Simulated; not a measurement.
# PtCl2 (1T sheet): how robust is the cRPA U?, part 2 of 2

Aim: hold the target of a cRPA run on PtCl2 (1T sheet) and move one thing at a time.

Constrained RPA on LDA, plane waves, PAW.

So far. Step 4 (Changed: 3×3×1 mesh): On the Pt eg shell, screening brings the on-site interaction from 9.4 eV down to U = 2.95 eV.

## (6) Changed: sums over states

input.yaml

```yaml
crystal:
  lattice:
    - [2.56076915, 0.0, -2.56076915]
    - [-2.56076915, 2.56076915, 0.0]
    - [17.42582784, 17.42582784, 17.42582784]
  atoms:
    - { symbol: Pt, position: [0.0, 0.0, 0.3179203343] }
    - { symbol: Cl, position: [0.3333333333, 0.6666666667, 0.3608011477] }
    - { symbol: Cl, position: [0.6666666667, 0.3333333333, 0.2750395209] }
  periodic: [true, true, false]
kpoints:
  mp_grid: { grid: [6, 6, 1] }
hamiltonian:
  xc: lda
scf:
  occupations: { method: gaussian, width: 0.08 }
  n_extra_bands: 19
  max_iter: 150
  lower_state_search: "off"
output:
  crpa:
    kmesh: [6, 6, 1]
    target_bands: [v1, c1]
    projections: [{ species: Pt, l: d, shell: 5, orbitals: [dz2, dx2-y2] }]
    accuracy: sum_over_states
    n_empty_bands: 32
    ecut_chi: 70
```

On the command line:

```
> dft run input.yaml --threads 8 --pin off --max-ram 14745MiB --backend cpu --events-out ev --progress --plain --runs-dir out
```

Numbers of over 12 decimals in the logs are rounded to 6 here.

Log:

```text
[...]
Crystal: 3 atoms, lattice volume = 342.812 Å³
Basis set: ecut = 420 eV, 6617 PW (Γ)
Bands: 35, of which v1, the nominal top of the filled ones, is band 16 counted from 1 (15 counted from 0)
Symmetry: 12 space group operations
[...]
k-points: 7 of 36
[...]
k-point 6: bands = [... 12 lower, -8.0074, -7.2835, -7.2835, -5.3546, -5.3546, -1.0071, 1.9199, 1.9199, ... 15 higher]
  the weakly bound empty levels are not read free of the cell's end (no_gap_told)
[...]
χ-basis size per q: N_G = 438..503
[...]
Site 0, 5D, 2 of 5 d orbitals (Wannier functions 1, 2; wannier90's mr 1, 4):
      screened: U = 3.0836 eV, U' = 2.5260 eV, J = 0.2788 eV
      bare: V = 9.2199 eV, V' = 8.3083 eV, J = 0.4558 eV
[...]
[key lines of the parts left out:]
SCF converged after 9 iterations
Free energy (F): -14332.839153 eV
Fermi energy:    -5.323759 eV
```

Run time: 3.8 s. Hardware: 8 threads of Intel Xeon Platinum 8559C (Emerald Rapids), shared host; peak memory 0.94 GiB; 22 s of CPU time.

This variant gives U = 3.08 eV against 2.91 eV. It is a finite sum over empty states with no bound on its error and stays out of the table below.

## (7) Changed: strain +3%

The cell differs from the one that the last finished run ended in (a 3.621 → 3.730 Å, b 3.621 → 3.730 Å).

input.yaml, the sections that differ from step 6:

```yaml
crystal:
  lattice:
    - [2.6375922245, 0.0, -2.6375922245]
    - [-2.6375922245, 2.6375922245, 0.0]
    - [17.42582784, 17.42582784, 17.42582784]
  atoms:
    - { symbol: Pt, position: [0.0, 0.0, 0.3179203343] }
    - { symbol: Cl, position: [0.3333333333, 0.6666666667, 0.3608011477] }
    - { symbol: Cl, position: [0.6666666667, 0.3333333333, 0.2750395209] }
  periodic: [true, true, false]
output:
  crpa:
    kmesh: [6, 6, 1]
    target_bands: [v1, c1]
    projections: [{ species: Pt, l: d, shell: 5, orbitals: [dz2, dx2-y2] }]
  local_orbitals:
    kmesh: [12, 12, 1]
    orbitals: [{ species: Pt, l: d, shell: 5, orbitals: [dz2, dx2-y2] }]
    window: { bands: [v1, c1] }
    seedname: lo
# kpoints, hamiltonian, scf: as in step 6
```

Log:

```text
[...]
Crystal: 3 atoms, lattice volume = 363.689 Å³
Basis set: ecut = 420 eV, 7097 PW (Γ)
Bands: 35, of which v1, the nominal top of the filled ones, is band 16 counted from 1 (15 counted from 0)
Symmetry: 12 space group operations
[...]
k-points: 7 of 36
[...]
the weakly bound empty levels are not read free of the cell's end (no_gap_told)
[...]
χ-basis size per q: N_G = 1278..1353
[...]
Site 0, 5D, 2 of 5 d orbitals (Wannier functions 1, 2; wannier90's mr 1, 4):
      screened: U = 2.8480 eV, U' = 2.3472 eV, J = 0.2504 eV
      screened, to within: U = 8.3e-3 eV, U' = 8.3e-3 eV, J = 3.4e-4 eV
      bare: V = 9.2854 eV, V' = 8.3706 eV, J = 0.4574 eV
[...]
[key lines of the parts left out:]
SCF converged after 9 iterations
Free energy (F): -14332.771353 eV
Fermi energy:    -5.529438 eV
```

Elapsed: 35 s, on 8 threads; peak memory 2.8 GiB; 4.1 min of CPU time.

This step gave:

- U: 2.848 eV
- U prime (inter-orbital): 2.347 eV
- J: 0.2504 eV
- bare V: 9.285 eV
- bare J: 0.4574 eV
- stated bound on U: 0.008225 eV
- U over bare V: 0.3067
- electrons in the window: 2.000
- head of the constrained inverse dielectric matrix: 0.6551
- least eigenvalue of the projection's overlap: 0.4424
- target functions: 2
- bands in the sums: 34
- r.m.s. miss of the model bands: 6.82e-5 eV
- width of the target bands: 0.6672 eV
- weight of the projected orbitals in the window: 0.5437

On the Pt eg shell, screening brings the on-site interaction from 9.3 eV down to U = 2.85 eV.

## (8) Changed: potentials

input.yaml, the sections that differ from step 7:

```yaml
crystal:
  lattice:
    - [2.56076915, 0.0, -2.56076915]
    - [-2.56076915, 2.56076915, 0.0]
    - [17.42582784, 17.42582784, 17.42582784]
  atoms:
    - { symbol: Pt, position: [0.0, 0.0, 0.3179203343] }
    - { symbol: Cl, position: [0.3333333333, 0.6666666667, 0.3608011477] }
    - { symbol: Cl, position: [0.6666666667, 0.3333333333, 0.2750395209] }
  periodic: [true, true, false]
hamiltonian:
  xc: lda
  pseudopotentials: { kind: paw, source: dft }
output:
  crpa:
    kmesh: [6, 6, 1]
    target_bands: [v1, c1]
    projections: [{ species: Pt, l: d, shell: 5, orbitals: [dz2, dx2-y2] }]
# kpoints, scf: as in step 7
```

Log:

```text
[...]
Crystal: 3 atoms, lattice volume = 342.812 Å³
Basis set: ecut = 660 eV, 13213 PW (Γ)
Bands: 35, of which v1, the nominal top of the filled ones, is band 16 counted from 1 (15 counted from 0)
Symmetry: 12 space group operations
[...]
k-points: 7 of 36
[...]
the weakly bound empty levels are not read free of the cell's end (no_gap_told)
[...]
χ-basis size per q: N_G = 1212..1262
[...]
Site 0, 5D, 2 of 5 d orbitals (Wannier functions 1, 2; wannier90's mr 1, 4):
      screened: U = 2.9127 eV, U' = 2.4156 eV, J = 0.2485 eV
      screened, to within: U = 1.2e-2 eV, U' = 1.2e-2 eV, J = 4.4e-4 eV
      bare: V = 9.2186 eV, V' = 8.3076 eV, J = 0.4555 eV
[...]
[key lines of the parts left out:]
SCF converged after 9 iterations
Free energy (F): -14359.833411 eV
Fermi energy:    -5.321743 eV
```

Elapsed: 52 s, on 8 threads; peak memory 4.7 GiB.

This step gave:

```yaml
u: 2.913 eV
u_prime_inter_orbital: 2.416 eV
j: 0.2485 eV
bare_v: 9.219 eV
bare_j: 0.4555 eV
stated_bound_on_u: 0.01141 eV
u_over_bare_v: 0.3160
electrons_in_the_window: 2.000
head_of_the_constrained_inverse_dielectric_matrix: 0.6641
least_eigenvalue_of_the_projection_s_overlap: 0.4264
target_functions: 2
bands_in_the_sums: 34
width_of_the_target_bands: 0.7111 eV
weight_of_the_projected_orbitals_in_the_window: 0.5280
```

On the Pt eg shell, screening brings the on-site interaction from 9.2 eV down to U = 2.91 eV.

## (9) Side by side

Times are wall times on 8 threads of Intel Xeon Platinum 8559C (Emerald Rapids), shared host, good to a factor of about two.

```
          run  bare V (eV)  U (eV)  J (eV)  bound on U (eV)  width (eV)   time
target window         9.22   2.914   0.249           0.0085        0.71   35 s
   9×9×1 mesh         9.20   2.918   0.249           0.0067        0.71   92 s
   3×3×1 mesh         9.43   2.952   0.253           0.0090        0.71  9.5 s
   strain +3%         9.29   2.848   0.250           0.0082        0.67   35 s
   potentials         9.22   2.913   0.249           0.0114        0.71   52 s
```

## (10) Summary of results

```
target window : U 2.91 eV, J 0.25 eV
9×9×1 mesh    : U 2.92 eV, J 0.25 eV
3×3×1 mesh    : U 2.95 eV, J 0.25 eV
strain +3%    : U 2.85 eV, J 0.25 eV
potentials    : U 2.91 eV, J 0.25 eV
```

In words: 9×9×1 mesh moves U by +0.003 eV (within the solver's bounds, for the mean over orbitals) at 2.6 times the time. 3×3×1 mesh moves U by +0.04 eV at 0.27 times the time. Strain +3% moves U by −0.07 eV. Potentials moves U by −0.002 eV (within the solver's bounds, for the mean over orbitals). The printed bound covers the solver alone, not the mesh. The parent state is non-magnetic and the interaction static (zero frequency); U depends on the window and the orbitals, so it belongs to this model alone. Spin-orbit coupling, which is strong for atoms this heavy, is left out.

[Paths, hosts, dates, memory and timing lines, banners, echoed tables and standing remarks are left out of the program output.]

[Logs are printed without paths, hosts, clocks, repeated set-up lines and the standing remarks that a program may print on its own settings, such as how far it seeks lower states.]

[Runs of the session that timed out or met a known fault of the program may be left out.]

[Hosts, paths, dates, database ids (printed as entryN), source tags and the programs' standing remarks are cut or masked in the printed files.]
